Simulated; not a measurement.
**Simulated STM of Au(332)**

Aim: Tersoff-Hamann images and vacuum spectra of Au(332).

Calculated with an electronic-structure code; plane-wave DFT, PBE, built-in PAW, in the first sound run; inputs show where later runs differ.

### Step 1. The structure

The cell holds 21 atoms: 21 Au. Its edges and angles: a = 2.885 Å, b = 13.532 Å, c = 25.699 Å, α = 90.0°, β = 90.0°, γ = 90.0°. Vacuum lies along c.

### Step 2. Relaxing the slab

The structure is relaxed first, because levels and dipoles at a surface follow the positions of the outer atoms.

The input, input.yaml:

```yaml
crystal:
  lattice:
    - [2.88499567, 0.0, 0.0]
    - [0.0, 13.53182914, 0.0]
    - [0.0, 0.0, 25.6985892273]
  atoms:
    - { symbol: Au, position: [0.5, 0.54545455, 0.3307574562] }
    - { symbol: Au, position: [0.0, 0.72727273, 0.3476817106] }
    - { symbol: Au, position: [0.5, 0.90909091, 0.3646059649] }
    - { symbol: Au, position: [0.0, 0.09090909, 0.3815302193] }
    - { symbol: Au, position: [0.5, 0.27272727, 0.3984544737] }
    - { symbol: Au, position: [0.0, 0.45454545, 0.4153787281] }
    - { symbol: Au, position: [0.5, 0.63636364, 0.4323029825] }
    - { symbol: Au, position: [0.0, 0.81818182, 0.4492272369] }
    - { symbol: Au, position: [0.5, 0.0, 0.4661514912] }
    - { symbol: Au, position: [0.0, 0.18181818, 0.4830757456] }
    - { symbol: Au, position: [0.5, 0.36363636, 0.5] }
    - { symbol: Au, position: [0.0, 0.54545455, 0.5169242544] }
    - { symbol: Au, position: [0.5, 0.72727273, 0.5338485088] }
    - { symbol: Au, position: [0.0, 0.90909091, 0.5507727631] }
    - { symbol: Au, position: [0.5, 0.09090909, 0.5676970175] }
    - { symbol: Au, position: [0.0, 0.27272727, 0.5846212719] }
    - { symbol: Au, position: [0.5, 0.45454545, 0.6015455263] }
    - { symbol: Au, position: [0.0, 0.63636364, 0.6184697807] }
    - { symbol: Au, position: [0.5, 0.81818182, 0.6353940351] }
    - { symbol: Au, position: [0.0, 0.0, 0.6523182894] }
    - { symbol: Au, position: [0.5, 0.18181818, 0.6692425438] }
kpoints:
  mp_grid: { grid: [10, 2, 1] }
hamiltonian:
  xc: pbe
scf:
  occupations: { method: fermi_dirac, width: 0.1 }
  convergence: { dr2_threshold: 1.0e-08 }
efield:
  axis: 3
  dipole_correction: true
  ramp_position: 0.97
  ramp_width: 0.06
relax:
  f_tol: 0.015
  max_steps: 90
  constraints: [{ sites: [0, 1, 2, 3, 4, 5, 6] }]
output:
  write_potential: true
  write_density: true
  volumetric_format: npy
```

The run is started by

```
$ dft run input.yaml --threads 4 --pin off --max-ram 12288MiB --backend cpu --events-out ev --progress --plain --runs-dir out
```

Numbers of over 12 decimals in the logs are rounded to 6 here.

What it wrote:

```text
Engine: dft, aarch64-unknown-linux-gnu
Pseudopotentials: kind: paw
Pseudopotential: Au, paw, valence charge 19, recommended cutoff 420 eV (normal), Au.paw
Functional definition: PBE
  parameter kappa = 0.804
  parameter beta = 0.066725
  exchange = pbe_x(kappa = kappa, mu = beta*pi^2/3)
  correlation = pbe_c(beta = beta)
Crystal: 21 atoms, lattice volume = 1003.254 Å³
Basis set: ecut = 420 eV, 19553 PW (Γ), exchange–correlation on 40×192×360 points (8 copies of the dense FFT grid, shifted against one another)
Bands: 240, of which v1, the nominal top of the filled ones, is band 200 counted from 1 (199 counted from 0)
Symmetry: 2 space group operations
k-points: 12 of 20
Non-local potential: Au, projectors of the file, l = 0: 3, l = 1: 2, l = 2: 2, l = 3: 1
PAW form: soft (Blöchl's): semilocal exchange-correlation on the pseudo side does not see the compensation charge
PAW one-centre angular grid: Au, 590 points (default); XC on 64 Gauss nodes
Initial density: superposition of atomic densities (neutral atoms: chi_scale 0, normalization atom), corrected by the library's trained network
Initial wavefunctions: pseudopotential atomic-orbital guess
Functional: x = pbe(κ = 0.804, μ = 0.219515), c = pbe(β = 0.066725)
SCF iter   1: F=—  HF=-276131.806380 eV  |F-HF|=—  |Δ(HF+E_count)|=         —  Δρ=2.66e-3  dr2=1.11e0  ethr=1.77e-3  p=0.000 e·Å  D=2.74e-10 V/Å  ΔV_dip=-0.00 eV  dr2_dipole=1.05e-8  V_vac-E_F(+/−)=4.63/4.63 eV  ⟨swp⟩=7.2  Hψ=11927  notcnv=0  defer=176
efield: sawtooth ramp at fractional position 0.9700 (set: `efield.ramp_position`, or a place that a band, a saddle search or an elastic batch's reference lends), width 0.0600; the density the first Hamiltonian is built on has a dipole p = 0.000 e·Å; the dipole correction subtracts the counter field D = 2.74e-10 V/Å, which shifts the + side's vacuum level by -0.00 eV against the − side's; the planar-averaged density in the ramp window peaks in size at 8.1e-7 e/Å³
preconditioner: auto → LDOS  [metal: Δε(μ)=0.024 eV  Ē_g=8.800 eV  σ=0.100 eV  W_gap=0.06  n_scr=182 (ndim 8)  ℏωp=17.8 eV  f_vac=0.594  D(μ)=8.75/eV (n_scr^D=42)  β→1.0]
SCF iter   2: F=—  HF=-276131.785403 eV  |F-HF|=—  |Δ(HF+E_count)|=   2.10e-2  Δρ=2.29e-3  dr2=1.17e-1  ethr=2.77e-4  p=0.000 e·Å  D=1.13e-5 V/Å  ΔV_dip=-0.00 eV  dr2_dipole=1.63e-8  V_vac-E_F(+/−)=5.08/5.08 eV  ⟨swp⟩=2.2  Hψ=4414  notcnv=0  defer=288
SCF iter   3: F=—  HF=-276131.765518 eV  |F-HF|=—  |Δ(HF+E_count)|=   1.99e-2  Δρ=5.16e-4  dr2=1.24e-2  ethr=2.94e-5  p=-0.000 e·Å  D=-1.03e-7 V/Å  ΔV_dip=0.00 eV  dr2_dipole=3.20e-10  V_vac-E_F(+/−)=5.02/5.02 eV  ⟨swp⟩=2.0  Hψ=4057  notcnv=0  defer=288
SCF iter   4: F=—  HF=-276131.764330 eV  |F-HF|=—  |Δ(HF+E_count)|=   1.19e-3  Δρ=2.28e-4  dr2=2.33e-3  ethr=3.12e-6  p=0.000 e·Å  D=2.66e-6 V/Å  ΔV_dip=-0.00 eV  dr2_dipole=1.29e-9  V_vac-E_F(+/−)=5.06/5.06 eV  ⟨swp⟩=2.1  Hψ=4128  notcnv=0  defer=288
SCF iter   5: F=—  HF=-276131.764059 eV  |F-HF|=—  |Δ(HF+E_count)|=   2.71e-4  Δρ=6.26e-5  dr2=8.82e-5  ethr=5.83e-7  p=0.000 e·Å  D=2.53e-8 V/Å  ΔV_dip=-0.00 eV  dr2_dipole=6.35e-12  V_vac-E_F(+/−)=5.07/5.07 eV  ⟨swp⟩=2.2  Hψ=3987  notcnv=0  defer=288
SCF iter   6: F=—  HF=-276131.763982 eV  |F-HF|=—  |Δ(HF+E_count)|=   7.66e-5  Δρ=2.22e-5  dr2=6.10e-6  ethr=2.21e-8  p=0.000 e·Å  D=1.24e-7 V/Å  ΔV_dip=-0.00 eV  dr2_dipole=1.00e-11  V_vac-E_F(+/−)=5.07/5.07 eV  ⟨swp⟩=3.0  Hψ=4958  notcnv=0  defer=288
SCF iter   7: F=—  HF=-276131.763951 eV  |F-HF|=—  |Δ(HF+E_count)|=   3.06e-5  Δρ=5.89e-6  dr2=4.01e-7  ethr=1.53e-9  p=0.000 e·Å  D=5.44e-8 V/Å  ΔV_dip=-0.00 eV  dr2_dipole=3.54e-12  V_vac-E_F(+/−)=5.07/5.07 eV  ⟨swp⟩=2.0  Hψ=4230  notcnv=0  defer=261
SCF iter   8: F=—  HF=-276131.763952 eV  |F-HF|=—  |Δ(HF+E_count)|=   7.24e-7  Δρ=1.73e-6  dr2=4.95e-8  ethr=1.00e-10  p=-0.000 e·Å  D=-5.57e-8 V/Å  ΔV_dip=0.00 eV  dr2_dipole=1.07e-12  V_vac-E_F(+/−)=5.07/5.07 eV  ⟨swp⟩=2.7  Hψ=4035  notcnv=0  defer=261
SCF iter   9: F=-276131.763952 eV  HF=-276131.763952 eV  |F-HF|=5.15e-8  |Δ(HF+E_count)|=   7.44e-8  Δρ=6.82e-7  dr2=8.60e-9  ethr=2.51e-12  p=0.000 e·Å  D=9.65e-9 V/Å  ΔV_dip=-0.00 eV  dr2_dipole=3.17e-14  V_vac-E_F(+/−)=5.07/5.07 eV  ⟨swp⟩=10.6  Hψ=19994  notcnv=0
SCF 1 converged in 9 iterations: F = -276131.763952 eV  dr2 = 8.60e-9
  greatest PAW one-centre occupation: 1.000 electrons in one spin orbital (limit 2), on the Au atom at site 15 (counted from 0), in its partial waves of l = 0
relax step   1: F+E_penalty+E_count = -276131.76395232 eV  Δ(F+E_penalty+E_count) = +0.000e0 eV  max|allowed force component| = 5.742e-1 eV/Å  Δτ_max = 0.0000 Å  (9 SCF iters, accepted)
Initial density: handed on by an earlier stage of this run
Initial wavefunctions: those handed on with the density
iter 1 solved again at ethr=5.39e-5 eV; its pass at ethr=3.10e-3 eV (dr2=2.15e-1 eV) is discarded
SCF iter   1: F=—  HF=-276132.123698 eV  |F-HF|=—  |Δ(HF+E_count)|=         —  Δρ=4.67e-3  dr2=2.01e-1  ethr=5.39e-5  p=-0.000 e·Å  D=-1.74e-7 V/Å  ΔV_dip=0.00 eV  dr2_dipole=1.28e-3  V_vac-E_F(+/−)=5.10/5.10 eV  ⟨swp⟩=2.0  Hψ=11227  notcnv=0  defer=256
efield: sawtooth ramp at fractional position 0.9700 (set: `efield.ramp_position`, or a place that a band, a saddle search or an elastic batch's reference lends), width 0.0600; the density the first Hamiltonian is built on has a dipole p = -0.000 e·Å; the dipole correction subtracts the counter field D = -1.74e-7 V/Å, which shifts the + side's vacuum level by +0.00 eV against the − side's; the planar-averaged density in the ramp window peaks in size at 1.7e-6 e/Å³
preconditioner: auto → LDOS  [metal: Δε(μ)=0.008 eV  Ē_g=8.856 eV  σ=0.100 eV  W_gap=0.02  n_scr=182 (ndim 8)  ℏωp=17.8 eV  f_vac=0.590  D(μ)=8.36/eV (n_scr^D=42)  β→1.0]
SCF iter   2: F=—  HF=-276132.131587 eV  |F-HF|=—  |Δ(HF+E_count)|=   7.89e-3  Δρ=3.15e-3  dr2=2.97e-1  ethr=5.04e-5  p=0.016 e·Å  D=2.89e-3 V/Å  ΔV_dip=-0.07 eV  dr2_dipole=3.85e-2  V_vac-E_F(+/−)=5.02/5.09 eV  ⟨swp⟩=2.2  Hψ=4678  notcnv=0  defer=256
SCF iter   3: F=—  HF=-276132.069672 eV  |F-HF|=—  |Δ(HF+E_count)|=   6.19e-2  Δρ=5.79e-4  dr2=6.98e-3  ethr=5.04e-5  p=-0.006 e·Å  D=-1.02e-3 V/Å  ΔV_dip=0.03 eV  dr2_dipole=1.02e-3  V_vac-E_F(+/−)=5.12/5.09 eV  ⟨swp⟩=2.0  Hψ=4505  notcnv=0  defer=256
SCF iter   4: F=—  HF=-276132.069559 eV  |F-HF|=—  |Δ(HF+E_count)|=   1.13e-4  Δρ=2.98e-4  dr2=2.83e-3  ethr=1.75e-6  p=-0.005 e·Å  D=-9.12e-4 V/Å  ΔV_dip=0.02 eV  dr2_dipole=2.67e-4  V_vac-E_F(+/−)=5.11/5.09 eV  ⟨swp⟩=2.8  Hψ=4550  notcnv=0  defer=256
[...]
efield: sawtooth ramp at fractional position 0.9700 (set: `efield.ramp_position`, or a place that a band, a saddle search or an elastic batch's reference lends), width 0.0600; the density the first Hamiltonian is built on has a dipole p = -0.010 e·Å; the dipole correction subtracts the counter field D = -1.75e-3 V/Å, which shifts the + side's vacuum level by +0.05 eV against the − side's; the planar-averaged density in the ramp window peaks in size at 8.8e-7 e/Å³
preconditioner: auto → LDOS  [metal: Δε(μ)=0.117 eV  Ē_g=8.735 eV  σ=0.100 eV  W_gap=0.28  n_scr=182 (ndim 8)  ℏωp=17.8 eV  f_vac=0.583  D(μ)=7.32/eV (n_scr^D=36)  β→1.0]
SCF iter   2: F=—  HF=-276132.229531 eV  |F-HF|=—  |Δ(HF+E_count)|=   1.29e-3  Δρ=5.10e-4  dr2=3.38e-3  ethr=2.19e-6  p=-0.009 e·Å  D=-1.56e-3 V/Å  ΔV_dip=0.04 eV  dr2_dipole=1.51e-4  V_vac-E_F(+/−)=5.15/5.11 eV  ⟨swp⟩=2.2  Hψ=5297  notcnv=0  defer=290
SCF iter   3: F=—  HF=-276132.228347 eV  |F-HF|=—  |Δ(HF+E_count)|=   1.18e-3  Δρ=9.24e-5  dr2=1.30e-4  ethr=8.47e-7  p=-0.010 e·Å  D=-1.73e-3 V/Å  ΔV_dip=0.04 eV  dr2_dipole=1.55e-5  V_vac-E_F(+/−)=5.16/5.11 eV  ⟨swp⟩=2.2  Hψ=4526  notcnv=0  defer=290
SCF iter   4: F=—  HF=-276132.228275 eV  |F-HF|=—  |Δ(HF+E_count)|=   7.12e-5  Δρ=2.96e-5  dr2=2.07e-5  ethr=3.26e-8  p=-0.010 e·Å  D=-1.75e-3 V/Å  ΔV_dip=0.05 eV  dr2_dipole=2.45e-6  V_vac-E_F(+/−)=5.16/5.11 eV  ⟨swp⟩=3.0  Hψ=5674  notcnv=0  defer=290
SCF iter   5: F=—  HF=-276132.228188 eV  |F-HF|=—  |Δ(HF+E_count)|=   8.73e-5  Δρ=8.28e-6  dr2=1.38e-6  ethr=5.19e-9  p=-0.010 e·Å  D=-1.78e-3 V/Å  ΔV_dip=0.05 eV  dr2_dipole=2.83e-7  V_vac-E_F(+/−)=5.16/5.11 eV  ⟨swp⟩=2.2  Hψ=4236  notcnv=0  defer=290
SCF iter   6: F=—  HF=-276132.228188 eV  |F-HF|=—  |Δ(HF+E_count)|=   9.31e-8  Δρ=2.42e-6  dr2=1.08e-7  ethr=3.45e-10  p=-0.010 e·Å  D=-1.78e-3 V/Å  ΔV_dip=0.05 eV  dr2_dipole=2.26e-8  V_vac-E_F(+/−)=5.16/5.11 eV  ⟨swp⟩=2.1  Hψ=4079  notcnv=0  defer=290
SCF iter   7: F=-276132.228188 eV  HF=-276132.228188 eV  |F-HF|=4.99e-8  |Δ(HF+E_count)|=   4.18e-8  Δρ=6.59e-7  dr2=3.96e-9  ethr=2.51e-12  p=-0.010 e·Å  D=-1.78e-3 V/Å  ΔV_dip=0.05 eV  dr2_dipole=4.36e-10  V_vac-E_F(+/−)=5.16/5.11 eV  ⟨swp⟩=8.1  Hψ=20492  notcnv=0
SCF 7 converged in 7 iterations: F = -276132.228188 eV  dr2 = 3.96e-9
relax step   7: F+E_penalty+E_count = -276132.22818825 eV  Δ(F+E_penalty+E_count) = -2.246e-4 eV  max|allowed force component| = 3.818e-3 eV/Å  Δτ_max = 0.0314 Å  (7 SCF iters, accepted)
NSCF: frozen V_eff on 12 k-points
the band table was solved once a step of the walk had ended and its energy, with any forces and stress, was formed, with the checks that follow a solve (13397 applications of the Hamiltonian). They found nothing against the state; the energy, forces and stress were not computed again (output.eigenvalues in the input reference)
WARN: The output density's exchange-correlation potential varies sharply where the density is thin. Do not read a vacuum level from v_tot or v_xc, or from such a field of the output density. On a cell that repeats whose density bears no net charge and no dipole along the vacuum's axis use v_es (v_loc + v_h of the components); under efield.dipole_correction with no amplitude use v_es + v_field, which holds any externa [...]
SCF converged after 7 iterations
Free energy (F): -276132.228188 eV
Harris-Foulkes:  -276132.228188 eV  (|F-HF|=4.99e-8)
Internal energy: -276131.986510 eV  (E = F + TS)
E sigma→0 (E₀):  -276132.107349 eV
Entropy (-TS):   -0.241678 eV (-11.508 meV/atom)
Fermi energy:    4.010281 eV
Dipole field:    D = -0.001795 V/Å  (p = -0.009954 e·Å, saw-weighted, corrected)
Work function:   Φ+ = 5.1561 eV   Φ− = 5.1100 eV
Levels:          The Fermi level and band energies are counted from a zero that moves with the ramp; work functions are not
--- Per-component energies (eV) ---
  E_band       = -10826.720466
  E_kinetic    = 12685.577561
  E_local      = -659431.439628  (includes V_loc(G=0)·N_el)
  E_nonlocal   = 1562.123337
  E_hartree    = 323858.150646
  E_xc         = -4774.191648
  E_vxc        = -5759.851511  (∫ρ·V_xc dr)
  E_paw        = -203844.151263  (= ΣΔE_a)
  E_vpaw       = -7599.578861  (= ΣTr[D̂ρ^β])
  E_aug_tail   = 0.030302  (compensation charges beyond the density's cutoff)
  E_efield     = 0.000009  (sawtooth field / dipole correction)
  E_vefield    = 0.118750  (∫n·V_field dr)
  E_ewald      = 253811.914176
  E_smearing   = -0.241678  (= −TS)
  E_closure    = -0.000000  (closes the sum)
  Σ components = -276132.228188   (vs F -276132.228188, Δ=0.00e0)
--- Forces (eV/Å), atoms counted from 1 ---
  atom   1  Au     0.00000000     0.11764517    -0.02717293
  atom   2  Au     0.00000000     0.26706965    -0.28955777
  atom   3  Au     0.00000000     0.05274889    -0.00636899
  atom   4  Au     0.00000000     0.01322522    -0.05558762
  atom   5  Au     0.00000000    -0.07173356    -0.09231674
  atom   6  Au     0.00000000    -0.50189339    -0.09953317
  atom   7  Au     0.00000000     0.12489586     0.56877729
  atom   8  Au     0.00000000     0.00132511     0.00021258
  atom   9  Au     0.00000000     0.00002089     0.00288668
  atom  10  Au     0.00000000    -0.00314295     0.00011803
  atom  11  Au     0.00000000    -0.00076433    -0.00164072
  atom  12  Au     0.00000000    -0.00024188    -0.00042860
  atom  13  Au     0.00000000     0.00283929     0.00065232
  atom  14  Au     0.00000000     0.00164002     0.00036275
  atom  15  Au     0.00000000    -0.00381791    -0.00117867
  atom  16  Au     0.00000000    -0.00297093    -0.00037609
  atom  17  Au     0.00000000     0.00023139     0.00303314
  atom  18  Au     0.00000000     0.00255792     0.00120932
  atom  19  Au     0.00000000     0.00213363    -0.00153901
  atom  20  Au     0.00000000    -0.00108524    -0.00067042
  atom  21  Au     0.00000000    -0.00066775    -0.00086660
  max |Σ_I F_I| component: 1.51e-5 eV/Å
--- Band table (eV; the first three rows and the last of 12) ---
  k-point 0: bands = [... 196 lower, 2.1845, 2.2367, 2.3467, 2.4869, 2.4882, 2.6757, 3.0507, 3.4314, ... 36 higher]
  k-point 1: bands = [... 196 lower, 2.3277, 2.4652, 2.5203, 2.6265, 2.7178, 3.2438, 3.5841, 3.7638, ... 36 higher]
  k-point 2: bands = [... 196 lower, 2.3395, 2.5111, 2.7363, 2.7448, 3.0188, 3.1366, 3.3901, 3.7817, ... 36 higher]
  k-point 11: bands = [... 196 lower, 4.6748, 4.7115, 4.7214, 5.4555, 5.4757, 5.7352, 5.7617, 5.7621, ... 36 higher]
--- Relaxed structure (7 steps of the walk, 7 accepted, 0 SCFs on fresh bases) ---
  F+E_penalty+E_count = -276132.22818825 eV   max|allowed force component| = 3.818e-3 eV/Å
  atoms:
    - { symbol: Au, position: [0.5, 0.54545455, 0.3307574562] }
    - { symbol: Au, position: [0.0, 0.72727273, 0.3476817106] }
    - { symbol: Au, position: [0.5, 0.90909091, 0.364606] }
    - { symbol: Au, position: [0.0, 0.090909, 0.381530] }
    - { symbol: Au, position: [0.5, 0.27272727, 0.398454] }
    - { symbol: Au, position: [0.0, 0.454545, 0.4153787281] }
    - { symbol: Au, position: [0.5, 0.636364, 0.4323029825] }
    - { symbol: Au, position: [0.0, 0.819747, 0.454397] }
    - { symbol: Au, position: [0.5, 0.0043276, 0.471620] }
    - { symbol: Au, position: [0.0, 0.190709, 0.488492] }
    - { symbol: Au, position: [0.5, 0.371091, 0.508122] }
    - { symbol: Au, position: [0.0, 0.553485, 0.521647] }
    - { symbol: Au, position: [0.5, 0.733565, 0.541722] }
    - { symbol: Au, position: [0.0, 0.916795, 0.559721] }
    - { symbol: Au, position: [0.5, 0.102395, 0.573465] }
    - { symbol: Au, position: [0.0, 0.292346, 0.601334] }
    - { symbol: Au, position: [0.5, 0.471925, 0.615285] }
    - { symbol: Au, position: [0.0, 0.646594, 0.634010] }
    - { symbol: Au, position: [0.5, 0.822471, 0.650807] }
    - { symbol: Au, position: [0.0, -0.00164343, 0.667569] }
    - { symbol: Au, position: [0.5, 0.176654, 0.676539] }
```

Wall time 13 min (4 threads of Arm Neoverse V1, shared host); peak memory 5 GiB.

Relaxation path:

| step | energy less that of the first step (eV) | largest force component (eV/Å) |
| --- | --- | --- |
| 1 | 0.0000 | 0.5742 |
| 2 | -0.3050 | 0.2684 |
| 3 | -0.4474 | 0.0789 |
| 4 | -0.4609 | 0.0310 |
| 5 | -0.4637 | 0.0115 |
| 6 | -0.4640 | 0.0043 |
| 7 | -0.4642 | 0.0038 |

The run keeps the 2 symmetry operations that it works with, so distortions that break them were not tested.

The atoms that moved most (Å):

| atom | dx | dy | dz | length |
| --- | --- | --- | --- | --- |
| Au16 | 0.000 | 0.265 | 0.429 | 0.505 |
| Au17 | 0.000 | 0.235 | 0.353 | 0.424 |
| Au18 | 0.000 | 0.138 | 0.399 | 0.423 |
| Au19 | 0.000 | 0.058 | 0.396 | 0.400 |
| Au20 | 0.000 | -0.022 | 0.392 | 0.393 |
| Au14 | 0.000 | 0.104 | 0.230 | 0.252 |
| Au11 | 0.000 | 0.101 | 0.209 | 0.232 |
| Au13 | 0.000 | 0.085 | 0.202 | 0.220 |

The relaxed structure:

```cif
data_structure
_symmetry_space_group_name_H-M 'P 1'
_symmetry_Int_Tables_number 1
_cell_length_a 2.8850
_cell_length_b 13.5318
_cell_length_c 25.6986
_cell_angle_alpha 90.000
_cell_angle_beta 90.000
_cell_angle_gamma 90.000
_cell_volume 1003.25
loop_
_atom_site_label
_atom_site_type_symbol
_atom_site_fract_x
_atom_site_fract_y
_atom_site_fract_z
_atom_site_occupancy
Au1 Au 0.50000 0.54545 0.33076 1
Au2 Au 0.00000 0.72727 0.34768 1
Au3 Au 0.50000 0.90909 0.36461 1
Au4 Au 0.00000 0.09091 0.38153 1
Au5 Au 0.50000 0.27273 0.39845 1
Au6 Au 0.00000 0.45455 0.41538 1
Au7 Au 0.50000 0.63636 0.43230 1
Au8 Au 0.00000 0.81975 0.45440 1
Au9 Au 0.50000 0.00433 0.47162 1
Au10 Au 0.00000 0.19071 0.48849 1
Au11 Au 0.50000 0.37109 0.50812 1
Au12 Au 0.00000 0.55348 0.52165 1
Au13 Au 0.50000 0.73357 0.54172 1
Au14 Au 0.00000 0.91680 0.55972 1
Au15 Au 0.50000 0.10240 0.57346 1
Au16 Au 0.00000 0.29235 0.60133 1
Au17 Au 0.50000 0.47192 0.61528 1
Au18 Au 0.00000 0.64659 0.63401 1
Au19 Au 0.50000 0.82247 0.65081 1
Au20 Au 0.00000 0.99836 0.66757 1
Au21 Au 0.50000 0.17665 0.67654 1
```

Numbers from this step:

```
energy at zero smearing        : -276132.1073 eV
work function, upper face      : 5.156 eV
work function, lower face      : 5.110 eV
dipole along the normal        : -0.009954 e·Å
step between the vacuum levels : 0.04614 eV
```

The relaxation took 7 steps and lowered the energy by 0.46 eV; the largest force on the free atoms ends at 0.0038 eV/Å.

The work function of the upper face is 5.16 eV.

[end of part 1 of 3]

[Logs are printed without paths, hosts, clocks, repeated set-up lines and the standing remarks that a program may print on its own settings, such as how far it seeks lower states.]

[Hosts, paths, dates, database ids (printed as entryN), source tags and the programs' standing remarks are cut or masked in the printed files.]
